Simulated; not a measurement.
# I(V) of Co(0001) / 3 layers hBN / Co(0001)

How does Co(0001) / 3 layers hBN / Co(0001) conduct as the bias rises, and where does the voltage fall?

Main program and level: unnamed code; plane-wave DFT, PBE+D3(BJ), PAW files, collinear spin; relaxation of a short slab with its lowest layers held; PAW set soft_1, in the first sound run; inputs show where later runs differ.

**1. Set-up**

The cell holds 14 atoms: 8 Co, 3 N and 3 B. Its edges and angles: a = 2.505 Å, b = 2.505 Å, c = 38.128 Å, α = 90.0°, β = 90.0°, γ = 120.0°. It derives from BN and Co. Vacuum lies along c.

**2. Relaxation of a short slab**

The distances at the junction aren't known in advance. A short slab of four layers a side finds them cheaply; its lowest layers are held. D3(BJ) dispersion is added in case the barrier binds weakly; it also acts between the metal's atoms, where it tends to overbind.

Contents of input.yaml:

```yaml
crystal:
  lattice:
    - [2.5054, 0.0, 0.0]
    - [-1.2527, 2.1697400466, 0.0]
    - [0.0, 0.0, 38.1279]
  atoms:
    - { symbol: Co, position: [0.3333333333, 0.6666666667, 0.1573650791], spin: 2.0 }
    - { symbol: Co, position: [0.0, 0.0, 0.210991164], spin: 2.0 }
    - { symbol: Co, position: [0.3333333333, 0.6666666667, 0.2646172488], spin: 2.0 }
    - { symbol: Co, position: [0.0, 0.0, 0.3182433336], spin: 2.0 }
    - { symbol: "N", position: [0.0, 0.0, 0.3733211113] }
    - { symbol: B, position: [0.3333333333, 0.6666666667, 0.3733211113] }
    - { symbol: "N", position: [0.3333333333, 0.6666666667, 0.4606587302] }
    - { symbol: B, position: [0.0, 0.0, 0.4606587302] }
    - { symbol: "N", position: [0.0, 0.0, 0.5479963491] }
    - { symbol: B, position: [0.3333333333, 0.6666666667, 0.5479963491] }
    - { symbol: Co, position: [0.0, 0.0, 0.6030741268], spin: 2.0 }
    - { symbol: Co, position: [0.3333333333, 0.6666666667, 0.6567002117], spin: 2.0 }
    - { symbol: Co, position: [0.0, 0.0, 0.7103262965], spin: 2.0 }
    - { symbol: Co, position: [0.3333333333, 0.6666666667, 0.7639523813], spin: 2.0 }
magnetization:
  spin_polarized: true
kpoints:
  mp_grid: { grid: [12, 12, 1] }
hamiltonian:
  xc: pbe
  dispersion: d3bj
  pseudopotentials: { kind: paw, paw: { folder: soft_1 } }
scf:
  occupations: { method: fermi_dirac, width: 0.1 }
relax:
  f_tol: 0.03
  max_steps: 80
  constraints: [{ sites: [0, 1] }]
output:
  write_potential: true
  write_density: true
  volumetric_format: npy
```

Launch:

```sh
$ dft run input.yaml --threads 4 --pin off --max-ram 15360MiB --backend cpu --events-out ev --progress --plain --runs-dir out
```

Numbers of over 12 decimals in the logs are rounded to 6 here.

Log:

```text
Warning: crystal.symmetry: narrowed to the stabiliser of the relax constraints — unitary ops 12 → 6; lowered at sites 0, 1, 12, 13 (the operations that carried what is held of a site onto what its image site leaves free; the constrained walk keeps no symmetry that its constraints do not admit)
Engine: dft, aarch64-unknown-linux-gnu
Pseudopotentials: kind: paw
Pseudopotential: Co, paw, valence charge 17, recommended cutoff 420 eV (normal), soft_1/Co.paw
Pseudopotential: N, paw, valence charge 5, recommended cutoff 420 eV (normal), soft_1/N.paw
Pseudopotential: B, paw, valence charge 3, recommended cutoff 420 eV (normal), soft_1/B.paw
Functional definition: PBE
  parameter kappa = 0.804
  parameter beta = 0.066725
  exchange = pbe_x(kappa = kappa, mu = beta*pi^2/3)
  correlation = pbe_c(beta = beta)
Crystal: 14 atoms, lattice volume = 207.266 Å³
Basis set: ecut = 420 eV, 4021 PW (Γ), exchange–correlation on 36×36×512 points (8 copies of the dense FFT grid, shifted against one another)
Bands: 106, of which v1, the nominal top of the filled ones, is band 80 counted from 1 (79 counted from 0)
Symmetry: 6 space group operations
k-points: 19 of 144 (time reversal used)
Non-local potential: Co, projectors of the file, l = 0: 3, l = 1: 2, l = 2: 3, l = 3: 1
Non-local potential: N, projectors of the file, l = 0: 2, l = 1: 2, l = 2: 1
Non-local potential: B, projectors of the file, l = 0: 2, l = 1: 2, l = 2: 1
PAW form: soft (Blöchl's): semilocal exchange-correlation on the pseudo side does not see the compensation charge
PAW one-centre angular grid: Co, 590 points (default); XC on 64 Gauss nodes
PAW one-centre angular grid: N, 110 points (default); XC on 64 Gauss nodes
PAW one-centre angular grid: B, 110 points (default); XC on 64 Gauss nodes
Starting moments: Σ|m| = 16 μB on 8 of 14 sites
Initial wavefunctions: pseudopotential atomic-orbital guess
Functional: x = pbe(κ = 0.804, μ = 0.219515), c = pbe(β = 0.066725)
SCF iter   1: F=—  HF=-42638.166703 eV  |F-HF|=—  |Δ(HF+E_count)|=         —  Δρ=5.56e-2 (↑4.29e-2 ↓5.56e-2)  dr2=2.13e1  dr2_m=4.89e-1  M=14.613 μB ∫|m|=15.362 μB  β_m=0.30  ethr=3.10e-3  ⟨swp⟩=7.0  Hψ=16634  notcnv=0  defer=118
Mixer restart at iter 1: flushing history
preconditioner: auto → LDOS  [metal: Δε(μ)=0.035 eV  Ē_g=9.435 eV  σ=0.100 eV  W_gap=0.09  n_scr=30 (ndim 8)  ℏωp=25.3 eV  f_vac=0.308  D(μ)=7.78/eV (n_scr^D=30)]
spin=Collinear: LDOS preconditioning applied to the charge; magnetization (m = ρ↑ − ρ↓) channel mixes plain (no charge-response kernel on spin).
SCF iter   2: F=—  HF=-42633.183959 eV  |F-HF|=—  |Δ(HF+E_count)|=    4.98e0  Δρ=2.77e-2 (↑2.77e-2 ↓2.18e-2)  dr2=3.71e0  dr2_m=2.81e-1  M=14.412 μB ∫|m|=15.356 μB  β_m=0.37  ethr=3.10e-3  ⟨swp⟩=3.0  Hψ=7362  notcnv=0  defer=351
SCF iter   3: F=—  HF=-42635.360006 eV  |F-HF|=—  |Δ(HF+E_count)|=    2.18e0  Δρ=1.18e-2 (↑1.18e-2 ↓1.09e-2)  dr2=5.98e-1  dr2_m=7.40e-2  M=14.140 μB ∫|m|=15.292 μB  β_m=0.45  ethr=2.32e-3  ⟨swp⟩=2.4  Hψ=6671  notcnv=0  defer=364
SCF iter   4: F=—  HF=-42636.796998 eV  |F-HF|=—  |Δ(HF+E_count)|=    1.44e0  Δρ=8.18e-3 (↑7.89e-3 ↓8.18e-3)  dr2=2.93e-1  dr2_m=1.61e-2  M=13.817 μB ∫|m|=15.170 μB  β_m=0.51  ethr=3.74e-4  ⟨swp⟩=2.2  Hψ=6850  notcnv=0  defer=367
SCF iter   5: F=—  HF=-42637.308910 eV  |F-HF|=—  |Δ(HF+E_count)|=         —  Δρ=7.85e-3 (↑3.39e-3 ↓7.85e-3)  dr2=1.01e-1  dr2_m=5.47e-2  M=13.400 μB ∫|m|=14.850 μB  β_m=0.51  ethr=1.83e-4  ⟨swp⟩=2.1  Hψ=6316  notcnv=0  defer=361
SCF iter   6: F=—  HF=-42637.363228 eV  |F-HF|=—  |Δ(HF+E_count)|=   5.43e-2  Δρ=4.48e-3 (↑2.11e-3 ↓4.48e-3)  dr2=2.95e-2  dr2_m=1.88e-2  M=13.333 μB ∫|m|=14.809 μB  β_m=0.76  ethr=6.30e-5  ⟨swp⟩=1.3  Hψ=4550  notcnv=0  defer=361
SCF iter   7: F=—  HF=-42637.391029 eV  |F-HF|=—  |Δ(HF+E_count)|=   2.78e-2  Δρ=1.02e-3 (↑9.78e-4 ↓1.02e-3)  dr2=1.11e-2  dr2_m=3.56e-4  M=13.243 μB ∫|m|=14.751 μB  β_m=0.64  ethr=1.85e-5  ⟨swp⟩=2.1  Hψ=6396  notcnv=0  defer=368
SCF iter   8: F=—  HF=-42637.389868 eV  |F-HF|=—  |Δ(HF+E_count)|=   1.16e-3  Δρ=3.98e-4 (↑3.98e-4 ↓2.54e-4)  dr2=1.17e-3  dr2_m=4.01e-5  M=13.234 μB ∫|m|=14.749 μB  β_m=0.63  ethr=6.91e-6  ⟨swp⟩=2.0  Hψ=5815  notcnv=0  defer=368
SCF iter   9: F=—  HF=-42637.389852 eV  |F-HF|=—  |Δ(HF+E_count)|=   1.61e-5  Δρ=1.64e-4 (↑1.64e-4 ↓1.57e-4)  dr2=1.59e-4  dr2_m=2.07e-5  M=13.230 μB ∫|m|=14.745 μB  β_m=0.60  ethr=7.30e-7  ⟨swp⟩=2.2  Hψ=5952  notcnv=0  defer=367
SCF iter  10: F=—  HF=-42637.389842 eV  |F-HF|=—  |Δ(HF+E_count)|=   9.68e-6  Δρ=7.54e-5 (↑3.27e-5 ↓7.54e-5)  dr2=2.17e-5  dr2_m=3.08e-6  M=13.229 μB ∫|m|=14.744 μB  β_m=0.66  ethr=9.91e-8  ⟨swp⟩=2.2  Hψ=5774  notcnv=0  defer=368
SCF iter  11: F=—  HF=-42637.389848 eV  |F-HF|=—  |Δ(HF+E_count)|=   5.98e-6  Δρ=7.26e-5 (↑4.76e-5 ↓7.26e-5)  dr2=2.76e-5  dr2_m=5.67e-7  M=13.229 μB ∫|m|=14.744 μB  β_m=0.52  ethr=1.36e-8  ⟨swp⟩=2.4  Hψ=6229  notcnv=0  defer=368
SCF iter  12: F=-42637.389844 eV  HF=-42637.389845 eV  |F-HF|=1.37e-6  |Δ(HF+E_count)|=   2.53e-6  Δρ=1.07e-5 (↑9.43e-6 ↓1.07e-5)  dr2=2.06e-6  dr2_m=7.61e-8  M=13.228 μB ∫|m|=14.743 μB  ethr=1.36e-8  ⟨swp⟩=10.3  Hψ=32865  notcnv=0
SCF 1 converged in 12 iterations: F = -42637.389844 eV  dr2 = 2.06e-6
  greatest PAW one-centre occupation: 1.001 electrons in one spin orbital (limit 2), on the Co atom at site 10 (counted from 0), in its partial waves of l = 1
relax step   1: F+E_penalty+E_count = -42637.38984404 eV  Δ(F+E_penalty+E_count) = +0.000e0 eV  max|allowed force component| = 1.328e0 eV/Å  Δτ_max = 0.0000 Å  (12 SCF iters, dr2 threshold 2.25e-5 eV, accepted)
Initial density: handed on by an earlier stage of this run
Starting moments: Σ|m| = 16 μB on 8 of 14 sites; this step starts from the density that it was given
Initial wavefunctions: those handed on with the density
iter 1 solved again at ethr=6.71e-4 eV; its pass at ethr=3.10e-3 eV (dr2=1.07e0 eV) is discarded
SCF iter   1: F=—  HF=-42637.673787 eV  |F-HF|=—  |Δ(HF+E_count)|=         —  Δρ=7.47e-3 (↑7.47e-3 ↓6.50e-3)  dr2=1.08e0  dr2_m=3.41e-2  M=13.166 μB ∫|m|=14.651 μB  β_m=0.30  ethr=6.71e-4  ⟨swp⟩=1.7  Hψ=15326  notcnv=0  defer=335
preconditioner: auto → LDOS  [metal: Δε(μ)=0.003 eV  Ē_g=9.122 eV  σ=0.100 eV  W_gap=0.01  n_scr=30 (ndim 8)  ℏωp=25.3 eV  f_vac=0.351  D(μ)=7.97/eV (n_scr^D=32)]
spin=Collinear: LDOS preconditioning applied to the charge; magnetization (m = ρ↑ − ρ↓) channel mixes plain (no charge-response kernel on spin).
[...]
SCF iter   3: F=—  HF=-42637.704046 eV  |F-HF|=—  |Δ(HF+E_count)|=   5.98e-4  Δρ=9.62e-4 (↑9.62e-4 ↓8.02e-4)  dr2=2.67e-3  dr2_m=7.48e-4  M=13.008 μB ∫|m|=14.460 μB  β_m=0.51  ethr=4.71e-5  ⟨swp⟩=2.0  Hψ=4758  notcnv=0  defer=337
SCF iter   4: F=—  HF=-42637.704851 eV  |F-HF|=—  |Δ(HF+E_count)|=   8.05e-4  Δρ=4.69e-4 (↑4.52e-4 ↓4.69e-4)  dr2=7.94e-4  dr2_m=2.14e-4  M=13.009 μB ∫|m|=14.461 μB  β_m=0.55  ethr=1.67e-6  ⟨swp⟩=2.7  Hψ=6536  notcnv=0  defer=339
SCF iter   5: F=—  HF=-42637.705020 eV  |F-HF|=—  |Δ(HF+E_count)|=   1.68e-4  Δρ=2.73e-4 (↑2.73e-4 ↓1.90e-4)  dr2=3.82e-4  dr2_m=2.37e-5  M=13.008 μB ∫|m|=14.460 μB  β_m=0.49  ethr=4.96e-7  ⟨swp⟩=2.9  Hψ=6854  notcnv=0  defer=339
SCF iter   6: F=—  HF=-42637.704970 eV  |F-HF|=—  |Δ(HF+E_count)|=   4.93e-5  Δρ=5.67e-5 (↑5.67e-5 ↓5.30e-5)  dr2=1.14e-5  dr2_m=2.81e-6  M=13.008 μB ∫|m|=14.461 μB  β_m=0.49  ethr=2.39e-7  ⟨swp⟩=2.1  Hψ=5497  notcnv=0  defer=339
SCF iter   7: F=—  HF=-42637.704973 eV  |F-HF|=—  |Δ(HF+E_count)|=   2.30e-6  Δρ=3.03e-5 (↑3.03e-5 ↓2.70e-5)  dr2=6.13e-6  dr2_m=5.87e-7  M=13.008 μB ∫|m|=14.461 μB  β_m=0.53  ethr=7.15e-9  ⟨swp⟩=2.8  Hψ=7708  notcnv=0  defer=339
SCF iter   8: F=—  HF=-42637.704974 eV  |F-HF|=—  |Δ(HF+E_count)|=   7.59e-7  Δρ=1.23e-5 (↑1.23e-5 ↓1.09e-5)  dr2=9.37e-7  dr2_m=1.71e-7  M=13.008 μB ∫|m|=14.461 μB  β_m=0.61  ethr=3.83e-9  ⟨swp⟩=2.0  Hψ=5113  notcnv=0  defer=339
SCF iter   9: F=—  HF=-42637.704974 eV  |F-HF|=—  |Δ(HF+E_count)|=   3.03e-7  Δρ=5.49e-6 (↑5.49e-6 ↓3.53e-6)  dr2=2.43e-7  dr2_m=9.18e-9  M=13.008 μB ∫|m|=14.461 μB  β_m=0.53  ethr=5.86e-10  ⟨swp⟩=2.0  Hψ=5704  notcnv=0  defer=339
SCF iter  10: F=—  HF=-42637.704974 eV  |F-HF|=—  |Δ(HF+E_count)|=   2.48e-9  Δρ=2.08e-6 (↑1.50e-6 ↓2.08e-6)  dr2=1.80e-8  dr2_m=2.06e-9  M=13.008 μB ∫|m|=14.461 μB  β_m=0.53  ethr=1.52e-10  ⟨swp⟩=2.1  Hψ=5959  notcnv=0  defer=339
SCF iter  11: F=-42637.704974 eV  HF=-42637.704974 eV  |F-HF|=4.03e-8  |Δ(HF+E_count)|=   3.32e-9  Δρ=2.06e-6 (↑9.83e-7 ↓2.06e-6)  dr2=4.74e-8  dr2_m=1.78e-9  M=13.008 μB ∫|m|=14.461 μB  ethr=1.12e-11  ⟨swp⟩=6.9  Hψ=27333  notcnv=0
SCF 7 converged in 11 iterations: F = -42637.704974 eV  dr2 = 4.74e-8
relax step   7: F+E_penalty+E_count = -42637.70497378 eV  Δ(F+E_penalty+E_count) = -1.025e-3 eV  max|allowed force component| = 1.481e-2 eV/Å  Δτ_max = 0.0727 Å  (11 SCF iters, accepted)
NSCF: frozen V_eff on 19 k-points
the band table was solved once a step of the walk had ended and its energy, with any forces and stress, was formed, with the checks that follow a solve (21456 applications of the Hamiltonian). They found nothing against the state; the energy, forces and stress were not computed again (output.eigenvalues in the input reference)
WARN: The output density's exchange-correlation potential varies sharply where the density is thin. Do not read a vacuum level from v_tot or v_xc, or from such a field of the output density. On a cell that repeats whose density bears no net charge and no dipole along the vacuum's axis use v_es (v_loc + v_h of the components); under efield.dipole_correction with no amplitude use v_es + v_field, which holds any externa [...]
an SCF from antiferromagnetic starting moments (-2.00, -2.00, -2.00, -2.00, 0.00, 0.00, 0.00, 0.00, 0.00, 0.00, 2.00, 2.00, 2.00, 2.00 Bohr magnetons, atom by atom) was not made, so that it is not known whether that order lies lower: the deck asks for what bars it, or types moments that do (magnetization.spin_polarized, in the input reference, names some of the keys), or the run goes by scf.lower_state_search: light, the default, which as a rule tries one only behind a close that has lost an order of both signs, or on which an open d or half-filled 4f shell of a PAW file has lost a moment that was set nearer to Hund's than to what is left; [rest of the remark cut]
SCF converged after 11 iterations
Magnetization: 13.0078 μB (86.5039 up, 73.4961 down)
Absolute magnetization: 14.4759 μB (∫|ρ↑−ρ↓|, with the PAW one-centre terms)
Spin contamination: 0.2871 ħ² per cell (⟨S²⟩ above its minimum at these occupations)
Per-site moments (μB) at R_I (Å): [(1.805957, 1.033141), (1.735365, 1.018568), (1.687315, 0.993508), (1.577953, 0.871056), (0.00610863, 0.598809), (-0.00985214, 0.598809), (0.000869538, 0.596679), (-0.00012096, 0.596679), (0.00647113, 0.598809), (-0.00987263, 0.598809), (1.585679, 0.871384), (1.698532, 0.992453), (1.725584, 0.997748), (1.777436, 0.997748)]
Free energy (F): -42637.704974 eV
Harris-Foulkes:  -42637.704974 eV  (|F-HF|=4.03e-8)
Internal energy: -42637.453358 eV  (E = F + TS)
E sigma→0 (E₀):  -42637.579166 eV
Entropy (-TS):   -0.251615 eV (-17.973 meV/atom)
Fermi energy:    8.150972 eV
--- Per-component energies (eV) ---
  E_band       = -3428.100474
  E_kinetic    = 2882.148092
  E_local      = -283480.155030  (includes V_loc(G=0)·N_el)
  E_nonlocal   = 3609.467355
  E_hartree    = 139680.575998
  E_xc         = -1013.087706
  E_vxc        = -1289.148107  (∫ρ·V_xc dr)
  E_paw        = -13197.235996  (= ΣΔE_a)
  E_vpaw       = -4511.545450  (= ΣTr[D̂ρ^β])
  E_aug_tail   = 0.002409  (compensation charges beyond the density's cutoff)
  E_ewald      = 108884.653644
  E_disp       = -3.822124  (pairwise vdW)
  E_smearing   = -0.251615  (= −TS)
  E_closure    = 0.000000  (closes the sum)
  Σ components = -42637.704974   (vs F -42637.704974, Δ=0.00e0)
--- Forces (eV/Å), atoms counted from 1 ---
  atom   1  Co     0.00000000    -0.00000000     0.57173553
  atom   2  Co    -0.00000000    -0.00000000    -0.56664373
  atom   3  Co    -0.00000000    -0.00000000     0.00660486
  atom   4  Co     0.00000000     0.00000000    -0.01480871
  atom   5  N      0.00000000    -0.00000000     0.01154432
  atom   6  B      0.00000000     0.00000000    -0.00826365
  atom   7  N      0.00000000     0.00000000     0.00880788
  atom   8  B      0.00000000    -0.00000000    -0.00723194
  atom   9  N      0.00000000    -0.00000000    -0.01213032
  atom  10  B      0.00000000     0.00000000     0.00167474
  atom  11  Co     0.00000000     0.00000000     0.01465751
  atom  12  Co    -0.00000000    -0.00000000    -0.00449310
  atom  13  Co    -0.00000000     0.00000000     0.00420669
  atom  14  Co     0.00000000     0.00000000    -0.00574355
  max |Σ_I F_I| component: 8.35e-5 eV/Å
--- Band table (eV; the first three rows and the last of 38) ---
  k-point 0 ↑: bands = [... 76 lower, 6.3169, 6.3169, 6.7197, 6.7197, 6.7369, 6.7369, 7.0781, 7.0781, ... 22 higher]
  k-point 1 ↑: bands = [... 76 lower, 6.2712, 6.2813, 6.5929, 6.6433, 6.6971, 6.7127, 6.8780, 6.8894, ... 22 higher]
  k-point 2 ↑: bands = [... 76 lower, 6.3087, 6.3194, 6.3619, 6.4116, 6.6681, 6.6746, 6.9516, 6.9579, ... 22 higher]
  k-point 18 ↓: bands = [... 76 lower, 8.9383, 8.9922, 9.1031, 9.1059, 9.1187, 9.1451, 9.2557, 9.2924, ... 22 higher]
--- Relaxed structure (7 steps of the walk, 7 accepted, 0 SCFs on fresh bases) ---
  F+E_penalty+E_count = -42637.70497378 eV   max|allowed force component| = 1.481e-2 eV/Å
  atoms:
    - { symbol: Co, position: [0.333333, 0.666667, 0.157365] }
    - { symbol: Co, position: [0, -2.7755575615628914e-17, 0.210991] }
    - { symbol: Co, position: [0.333333, 0.666667, 0.263478] }
    - { symbol: Co, position: [-8.30572132175427e-18, -2.7755575615628873e-17, 0.313986] }
    - { symbol: N, position: [-7.709505649883432e-18, -2.7755575615628812e-17, 0.369369] }
    - { symbol: B, position: [0.333333, 0.666667, 0.366160] }
    - { symbol: N, position: [0.333333, 0.666667, 0.451835] }
    - { symbol: B, position: [-1.7189106519456658e-17, -2.77555756156295e-17, 0.451848] }
    - { symbol: N, position: [-2.6486274016066537e-17, -2.7755575615628732e-17, 0.534420] }
    - { symbol: B, position: [0.333333, 0.666667, 0.537629] }
    - { symbol: Co, position: [-2.584937993949205e-17, -2.7755575615628738e-17, 0.589824] }
    - { symbol: Co, position: [0.333333, 0.666667, 0.640248] }
    - { symbol: Co, position: [-3.3526015894759537e-17, -2.7755575615628744e-17, 0.693142] }
    - { symbol: Co, position: [0.333333, 0.666667, 0.743986] }
```

Wall time 4.3 min (4 threads of Arm Neoverse V1, shared host); peak memory 1.2 GiB.

The steps of the relaxation:

| step | energy less that of the first step (eV) | largest force component (eV/Å) |
| --- | --- | --- |
| 1 | 0.0000 | 1.3283 |
| 2 | -0.2386 | 0.5050 |
| 3 | -0.3004 | 0.1404 |
| 4 | -0.3043 | 0.0783 |
| 5 | -0.3104 | 0.0212 |
| 6 | -0.3141 | 0.0327 |
| 7 | -0.3151 | 0.0148 |

The atoms that moved most (Å):

| atom | dx | dy | dz | length |
| --- | --- | --- | --- | --- |
| Co14 | 0.000 | 0.000 | -0.761 | 0.761 |
| Co13 | 0.000 | 0.000 | -0.655 | 0.655 |
| Co12 | 0.000 | 0.000 | -0.627 | 0.627 |
| N9 | 0.000 | 0.000 | -0.518 | 0.518 |
| Co11 | 0.000 | 0.000 | -0.505 | 0.505 |
| B10 | 0.000 | 0.000 | -0.395 | 0.395 |
| N7 | 0.000 | 0.000 | -0.336 | 0.336 |
| B8 | 0.000 | 0.000 | -0.336 | 0.336 |

Numbers from this step:

| Property | Result |
| --- | --- |
| free energy | -42637.7050 eV |
| energy at zero smearing | -42637.5792 eV |
| Fermi energy | 8.151 eV |
| magnetization | 13.01 μB |
| absolute magnetization | 14.48 μB |

The largest force component on a free atom ends at 0.015 eV/Å, under the tolerance of 0.03, after 7 steps.

[end of part 1 of 3]

[Logs are printed without paths, hosts, clocks, repeated set-up lines and the standing remarks that a program may print on its own settings, such as how far it seeks lower states.]

[Hosts, paths, dates, database ids (printed as entryN), source tags and the programs' standing remarks are cut or masked in the printed files.]
